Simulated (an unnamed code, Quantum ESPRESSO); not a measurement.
# honeycomb InAs, 1 layer: simulated STM images, part 3 of 3

Wanted: constant-height and constant-current maps of honeycomb InAs, 1 layer.

Quantum ESPRESSO 7.5; plane-wave DFT, PBE, GBRV ultrasoft pseudopotentials; geometry and cross-check by the unnamed code with PAW datasets.

So far. Step 4 (Electrostatic potential): The vacuum slopes by 70 meV/Å, alike on both sides: the field of the images of an uncorrected polar slab, so these levels are no clean work functions.

**9. States from 0 to 2.2 eV**

File ildos3.in:

```
&inputpp
  prefix = 'nscf'
  outdir = './out'
  filplot = 'ildos3.dat'
  plot_num = 10
  emin = -2.3638
  emax = -0.1638
/
```

The run is started by

```
OMP_NUM_THREADS=1 mpirun -n 2 pp.x -in ildos3.in > ildos3.out
```

This step gave:

```
corrugation, 0 to 2.2 eV, current set at 3.5 Å                                   : 2.269 Å
decay constant κ of the states from 0 to 2.2 eV (the density falls as exp(−2κz)) : 0.9361 Å⁻¹
```

Window 0 to 2.2 eV. The planar mean of the window's density by height over the top atom:

```
height over the top atom (Å)  planar mean of the window's density (e/Å³)
                        1.50                                      0.0209
                        1.70                                      0.0155
                        1.90                                      0.0112
                        2.10                                     0.00798
                        2.30                                     0.00560
                        2.50                                     0.00391
                        2.70                                     0.00272
                        2.90                                     0.00188
                        3.10                                     0.00130
                        3.30                                      8.9e-4
                        3.50                                      6.1e-4
                        3.70                                      4.2e-4
                        3.90                                      2.9e-4
                        4.10                                      2.0e-4
                        4.30                                      1.3e-4
                        4.50                                      9.1e-5
                        4.70                                      6.2e-5
                        4.90                                      4.2e-5
```

Tip height over the top atom over a1 and a2. Window 0 to 2.2 eV about the Fermi level; constant current, set by the mean density at 3.5 Å.

Values in Å, 12 rows by 16 columns, each cell a mean:
```
3.11 3.21 3.33 3.44 3.53 3.60 3.64 3.66 3.66 3.63 3.57 3.49 3.38 3.27 3.15 3.09
3.24 3.37 3.50 3.61 3.69 3.74 3.77 3.77 3.75 3.70 3.62 3.52 3.39 3.26 3.16 3.15
3.38 3.52 3.64 3.73 3.79 3.83 3.84 3.83 3.78 3.72 3.62 3.50 3.36 3.23 3.18 3.24
3.50 3.62 3.73 3.80 3.85 3.87 3.86 3.83 3.77 3.69 3.56 3.42 3.27 3.17 3.21 3.34
3.57 3.68 3.78 3.83 3.86 3.86 3.84 3.79 3.70 3.60 3.44 3.28 3.13 3.11 3.25 3.41
3.60 3.70 3.78 3.81 3.83 3.81 3.77 3.69 3.58 3.44 3.25 3.04 2.94 3.07 3.28 3.46
3.59 3.67 3.73 3.75 3.74 3.71 3.63 3.53 3.38 3.18 2.78 2.19 2.59 3.04 3.29 3.46
3.53 3.60 3.64 3.64 3.61 3.55 3.45 3.31 3.09 2.54 1.74 1.63 2.36 3.04 3.28 3.43
3.44 3.48 3.50 3.48 3.43 3.35 3.22 3.06 2.72 1.82 1.67 1.90 2.77 3.07 3.24 3.36
3.30 3.32 3.32 3.29 3.24 3.18 3.09 3.02 2.94 2.89 2.90 2.95 3.04 3.12 3.20 3.26
3.16 3.17 3.17 3.18 3.19 3.21 3.23 3.25 3.27 3.27 3.25 3.23 3.20 3.18 3.17 3.16
3.07 3.10 3.17 3.25 3.34 3.40 3.46 3.49 3.50 3.49 3.45 3.40 3.32 3.24 3.15 3.09
```
Columns: a1 from 0 to 0.975; rows upwards: a2 from 0 to 0.975.

**10. Cross-check with the unnamed code**

As a check, the same structure is run in the unnamed code.

Level of this step: plane-wave DFT, PBE, unnamed-code PAW (unnamed code).

File input.yaml:

```yaml
crystal:
  lattice:
    - [4.36, 0.0, 0.0]
    - [-2.18, 3.7758707605, 0.0]
    - [0.0, 0.0, 16.66]
  atoms:
    - { symbol: As, position: [0.6666666667, 0.3333333333, 0.4801920768] }
    - { symbol: In, position: [0.3333333333, 0.6666666667, 0.5198079232] }
kpoints:
  mp_grid: { grid: [18, 18, 1] }
hamiltonian:
  xc: pbe
scf:
  occupations: { method: fermi_dirac, width: 0.05 }
  convergence: { dr2_threshold: 1.0e-08 }
output:
  band_densities:
    - { e_range: [-1.0, 0.0] }
    - { e_range: [0.0, 1.0] }
    - { e_range: [-0.3, 0.0] }
    - { e_range: [0.0, 2.2] }
  write_potential: true
  write_density: true
  volumetric_format: npy
```

The run is started by

```
dft run input.yaml --threads 2 --pin off --max-ram 4096MiB --backend cpu --events-out ev --progress --plain --runs-dir out
```

Numbers of over 12 decimals in the logs are rounded to 6 here.

The program printed:

```text
[...]
Crystal: 2 atoms, lattice volume = 274.270 Å³
Basis set: ecut = 420 eV, 5413 PW (Γ)
Bands: 18, of which v1, the nominal top of the filled ones, is band 14 counted from 1 (13 counted from 0)
Symmetry: 6 space group operations
[...]
k-points: 37 of 324 (time reversal used)
[...]
SCF iter   1: F=—  HF=-10453.666284 eV  |F-HF|=—  |Δ(HF+E_count)|=         —  Δρ=1.83e-3  dr2=1.35e-2  ethr=1.77e-3  ⟨swp⟩=6.7  Hψ=3813  notcnv=0
[...]
SCF iter   8: F=-10453.669630 eV  HF=-10453.669630 eV  |F-HF|=1.05e-8  |Δ(HF+E_count)|=   4.32e-8  Δρ=8.36e-7  dr2=1.67e-9  ethr=3.57e-11  ⟨swp⟩=6.4  Hψ=2234  notcnv=0
SCF 1 converged in 8 iterations: F = -10453.669630 eV  dr2 = 1.67e-9
[...]
WARN: The output density's exchange-correlation potential varies sharply where the density is thin. Do not read a vacuum level from v_tot or v_xc, or from such a field of the output density. On a cell that repeats whose density bears no net charge and no dipole along the vacuum's axis use v_es (v_loc + v_h of the components); under efield.dipole_correction with no amplitude use v_es + v_field, which holds any externa [...]
SCF converged after 8 iterations
Free energy (F): -10453.669630 eV
[...]
Internal energy: -10453.669623 eV  (E = F + TS)
E sigma→0 (E₀):  -10453.669626 eV
Entropy (-TS):   -0.000007 eV (-0.004 meV/atom)
Fermi energy:    -2.078561 eV
[...]
--- Band table (eV; the first three rows and the last of 37) ---
  k-point 0: bands = [... 10 lower, -12.8702, -4.7617, -2.5429, -2.5429, -1.7443, 0.7522, 2.4409, 2.4409]
  k-point 1: bands = [... 10 lower, -12.8470, -4.7873, -2.8983, -2.5933, -1.3799, 0.7834, 2.3250, 2.5127]
  k-point 2: bands = [... 10 lower, -12.7783, -4.9068, -3.3737, -2.7305, -0.8605, 0.8643, 2.1632, 2.5929]
  k-point 36: bands = [... 10 lower, -11.6557, -7.5005, -5.0542, -2.5419, -0.7142, 2.6022, 3.1158, 3.6954]
--- Band densities, each state counted as filled ---
  window                                       electrons  max residual (eV)  cut levels
  e_range: [-1, 0]                              1.228395             2.2e-5           0
  e_range: [0, 1]                               0.043210             1.9e-4           0
  e_range: [-0.3, 0]                            0.000000                  -           0
  e_range: [0, 2.2]                             2.000000             4.6e-4           0
```

Elapsed: 21 s, on 2 threads; peak memory 0.56 GiB.

Read from the output:

| Property | Result |
| --- | --- |
| free energy | -10453.6696 eV |
| Fermi energy | -2.079 eV |
| gap by band count | 0.7976 eV |
| corrugation, -1 to 0 eV, current set at 3.5 Å | 0.7548 Å |
| decay constant κ of the states from -1 to 0 eV (the density falls as exp(−2κz)) | 1.328 Å⁻¹ |
| apparent barrier height (κ/0.512)², -1 to 0 eV | 6.714 eV |
| corrugation, 0 to 1 eV, current set at 3.5 Å | 1.852 Å |
| decay constant κ of the states from 0 to 1 eV (the density falls as exp(−2κz)) | 0.9187 Å⁻¹ |
| apparent barrier height (κ/0.512)², 0 to 1 eV | 3.216 eV |
| corrugation, 0 to 2.2 eV, current set at 3.5 Å | 2.270 Å |
| decay constant κ of the states from 0 to 2.2 eV (the density falls as exp(−2κz)) | 0.9531 Å⁻¹ |
| apparent barrier height (κ/0.512)², 0 to 2.2 eV | 3.461 eV |

Tip height over the top atom over a1 and a2. Window -1 to 0 eV about the Fermi level; constant current, set by the mean density at 3.5 Å.

Ten even steps from '0' (2.93 Å) to '9' (3.68 Å), each cell a mean:
```
001234566778888888877655432100
112345567778888888776654332111
233455667788888887776554432222
445566777888888877766554443333
556667778888888877766655544445
666777788888888877776666665666
777778888888888887777777666677
778888888888888888877777777777
888888888888888888888888888888
888888888888888888888888888888
888888888888888888999999999998
888877777788888899999999999998
887777777778888999999999999988
877776677778888999999999999988
776666666777889999999999998887
665555566677889999999999988877
554444556677889999999999887766
433334456677889999999988877655
322233455677889999999888766543
111123456677888999988877655432
000123456677888898888776544321
000123456778888888887765543210
```
Columns: a1 from 0 to 0.967; rows upwards: a2 from 0 to 0.967.

Tip height over the top atom over a1 and a2. Window 0 to 1 eV about the Fermi level; constant current, set by the mean density at 3.5 Å.

Ten even steps from '0' (2.04 Å) to '9' (3.80 Å), each cell a mean:
```
778888888888888888888888888777
788888888889999998888888888777
788888889999999999998888887777
888888999999999999998888877777
888889999999999999998888777777
888899999999999999988887777777
888999999999999999888777766777
888999999999999998887766666677
888999999999999988877643035677
888999999999999887763200002677
888999999999998877610000000567
888999999999888764001111100567
888999999988877620111111100567
888899998888775101111111100577
888888888887650011112111101677
888888888776610011111111005677
888888887776400011111100046777
888888777766100001110001266777
788887777766530000000335667777
777777777776665555556667777777
777777777777777777777777777777
777777778888888888888887777777
```
Columns: a1 from 0 to 0.967; rows upwards: a2 from 0 to 0.967.

**11. SCF with pw.x, with degauss = 0.002**

A sensitivity test on the input.

Level of this step: plane-wave DFT, PBE, GBRV ultrasoft pseudopotentials (Quantum ESPRESSO 7.5).

File scf.w0.in:

```
&control
  prefix = 'scf.w0'
  outdir = './out'
  pseudo_dir = './pseudo'
  calculation = 'scf'
  tprnfor = .true.
/
&system
  ibrav = 0
  nat = 2
  ntyp = 2
  ecutwfc = 40
  ecutrho = 200
  occupations = 'smearing'
  smearing = 'gaussian'
  degauss = 0.002
/
&electrons
  conv_thr = 1e-07
  mixing_beta = 0.4
  electron_maxstep = 120
  mixing_mode = 'local-TF'
/
ATOMIC_SPECIES
  As  74.9216  as_pbe_v1.uspp.F.UPF
  In  114.8180  in_pbe_v1.4.uspp.F.UPF
CELL_PARAMETERS angstrom
  4.35999999999991 0.00000000000000 0.00000000000000
  -2.17999999999996 3.77587076050008 0.00000000000000
  0.00000000000000 0.00000000000000 16.66000000000000
ATOMIC_POSITIONS crystal
  As  0.666666666667 0.333333333333 0.480192076800
  In  0.333333333333 0.666666666667 0.519807923200
K_POINTS automatic
  6 6 1 0 0 0
```

The run is started by

```
OMP_NUM_THREADS=1 mpirun -n 2 pw.x -nk 2 -in scf.w0.in > scf.w0.out
```

The program printed:

```text
[banner, memory and clock lines left out]
Program PWSCF v.7.5 starts
[citation notice left out]

[...]
Message from routine setup:
[...]
bravais-lattice index     =            0
     lattice parameter (alat)  =       8.2392  a.u.
     unit-cell volume          =    1850.8670 (a.u.)^3
     number of atoms/cell      =            2
     number of atomic types    =            2
     number of electrons       =        18.00
     number of Kohn-Sham states=           13
     kinetic-energy cutoff     =      40.0000  Ry
     charge density cutoff     =     200.0000  Ry
     scf convergence threshold =      1.0E-07
     mixing beta               =       0.4000
     number of iterations used =            8  local-TF  mixing
     Exchange-correlation=  SLA  PW   PBX  PBC
                           (   1   4   3   4   0   0   0)

[...]
PseudoPot. # 1 for As read from file:
     ./pseudo/as_pbe_v1.uspp.F.UPF
     Pseudo is Ultrasoft + core correction, Zval =  5.0
     Generated by new atomic code, or converted to UPF format
     Using radial grid of  875 points,  6 beta functions with:
                l(1) =   0
                l(2) =   0
                l(3) =   1
                l(4) =   1
                l(5) =   2
                l(6) =   2
     Q(r) pseudized with  8 coefficients,  rinner =    1.300   1.300   1.300
                                                       1.300   1.300

     PseudoPot. # 2 for In read from file:
     ./pseudo/in_pbe_v1.4.uspp.F.UPF
     Pseudo is Ultrasoft + core correction, Zval = 13.0
     Generated by new atomic code, or converted to UPF format
     Using radial grid of  889 points,  6 beta functions with:
                l(1) =   0
                l(2) =   0
                l(3) =   1
                l(4) =   1
                l(5) =   2
                l(6) =   2
     Q(r) pseudized with  6 coefficients,  rinner =    1.400   1.400   1.400
                                                       1.400   1.400

     atomic species   valence    mass     pseudopotential
     As                5.00    74.92160     As( 1.00)
     In               13.00   114.81800     In( 1.00)

      6 Sym. Ops. (no inversion) found

[...]
number of k points=     7  Gaussian smearing, width (Ry)=  0.0020
[...]
Dense  grid:    88479 G-vectors     FFT dimensions: (  40,  40, 144)

     Smooth grid:    63271 G-vectors     FFT dimensions: (  36,  36, 128)

     Initial potential from superposition of free atoms

     starting charge      16.4998, renormalised to      18.0000

     negative rho (up, down):  3.616E-04 0.000E+00
     Starting wfcs are   13 randomized atomic wfcs

     Self-consistent Calculation

     iteration #  1     ecut=    40.00 Ry     beta= 0.40
     Davidson diagonalization with overlap
     ethr =  1.00E-02,  avg # of iterations =  8.9

     negative rho (up, down):  1.408E-02 0.000E+00

     total energy              =    -173.98662678 Ry
     estimated scf accuracy    <       2.47414895 Ry

     iteration #  2     ecut=    40.00 Ry     beta= 0.40
[...]
negative rho (up, down):  4.819E-02 0.000E+00

[...]
total energy              =    -173.59155217 Ry
     estimated scf accuracy    <       0.95658521 Ry

     iteration #  3     ecut=    40.00 Ry     beta= 0.40
[...]
negative rho (up, down):  6.468E-02 0.000E+00

[...]
total energy              =    -173.72692901 Ry
     estimated scf accuracy    <       0.06853924 Ry

     iteration #  4     ecut=    40.00 Ry     beta= 0.40
[...]
negative rho (up, down):  6.931E-02 0.000E+00

[...]
total energy              =    -173.72693052 Ry
     estimated scf accuracy    <       0.02237394 Ry

     iteration #  5     ecut=    40.00 Ry     beta= 0.40
[...]
negative rho (up, down):  6.701E-02 0.000E+00

[...]
total energy              =    -173.72946953 Ry
     estimated scf accuracy    <       0.01023333 Ry

     iteration #  6     ecut=    40.00 Ry     beta= 0.40
[...]
negative rho (up, down):  4.799E-02 0.000E+00

[...]
total energy              =    -173.72502410 Ry
     estimated scf accuracy    <       0.00730695 Ry

[...]
iteration # 12     ecut=    40.00 Ry     beta= 0.40
[...]
negative rho (up, down):  2.491E-04 0.000E+00

[...]
total energy              =    -173.72426246 Ry
     estimated scf accuracy    <       0.00000195 Ry

     iteration # 13     ecut=    40.00 Ry     beta= 0.40
[...]
negative rho (up, down):  2.218E-04 0.000E+00

[...]
total energy              =    -173.72426342 Ry
     estimated scf accuracy    <       0.00000042 Ry

     iteration # 14     ecut=    40.00 Ry     beta= 0.40
[...]
negative rho (up, down):  2.177E-04 0.000E+00

[...]
total energy              =    -173.72426367 Ry
     estimated scf accuracy    <       0.00000015 Ry

     iteration # 15     ecut=    40.00 Ry     beta= 0.40
[...]
negative rho (up, down):  2.318E-04 0.000E+00

[...]
End of self-consistent calculation

          k = 0.0000 0.0000 0.0000 (  7917 PWs)   bands (ev):

   -16.8282 -16.7212 -16.7212 -16.6410 -16.6410 -13.1101  -4.9985  -2.7746
    -2.7746  -1.9936   0.5117   2.1191   2.2462

          k = 0.0000 0.1925 0.0000 (  7919 PWs)   bands (ev):

   -16.8245 -16.7296 -16.7164 -16.6448 -16.6330 -12.9065  -5.4523  -3.8772
    -3.1563  -0.7259   0.6809   1.8846   2.3857

[...]
the Fermi energy is    -2.5021 ev

!    total energy              =    -173.72426364 Ry
     estimated scf accuracy    <       0.00000005 Ry
     smearing contrib. (-TS)   =      -0.00000000 Ry
     internal energy E=F+TS    =    -173.72426364 Ry

     The total energy is F=E-TS. E is the sum of the following terms:
     one-electron contribution =    -330.81979808 Ry
     hartree contribution      =     171.54424485 Ry
     xc contribution           =     -69.24918823 Ry
     ewald contribution        =      54.80047782 Ry

     convergence has been achieved in  15 iterations

     negative rho (up, down):  2.318E-04 0.000E+00

     Forces acting on atoms (cartesian axes, Ry/au):

     atom    1 type  1   force =     0.00000000   -0.00000000   -0.00098632
     atom    2 type  2   force =     0.00000000   -0.00000000    0.00098632

     Total force =     0.001395     Total SCF correction =     0.000790
     SCF correction compared to forces is large: reduce conv_thr to get better values

[...]
```

Beside the run it was changed from:

```
        quantity   this run  unchanged run  difference
free energy (eV)  -2363.639      -2363.639           0
  SCF iterations         15             15
```

The free energy moves by +0 meV an atom.

**12. Results**

```json
{
  "corrugation, -1 to 0 eV, current set at 3.5 Å": "0.78 Å",
  "corrugation, 0 to 1 eV, current set at 3.5 Å": "1.91 Å",
  "corrugation, 0 to 2.2 eV, current set at 3.5 Å": "2.27 Å"
}
```

In words: The largest range of heights, 2.27 Å, belongs to the window 0 to 2.2 eV. For filled states (-1 to 0 eV) the brightest point lies 0.1 Å, in the plane, from a lower As atom (0.7 Å under the top plane), and the map's contrast (largest over least) is 9.3. For empty states (0 to 1 eV) the brightest point lies 0.1 Å, in the plane, from a top In atom, and the map's contrast (largest over least) is 275. Corrugations from the two codes differ by at most 0.06 Å. The images are Tersoff-Hamann maps for an s-wave tip at heights below those of a real microscope, with no tip-induced band bending.

[Logs are printed without paths, hosts, clocks, repeated set-up lines and the standing remarks that a program may print on its own settings, such as how far it seeks lower states.]

[Hosts, paths, dates, database ids (printed as entryN), source tags and the programs' standing remarks are cut or masked in the printed files.]

[Maps of the electrostatic potential energy from the unnamed code leave out the sawtooth potential of an applied field or a dipole correction, so their vacuum need not be flat; planar profiles and work functions include it.]
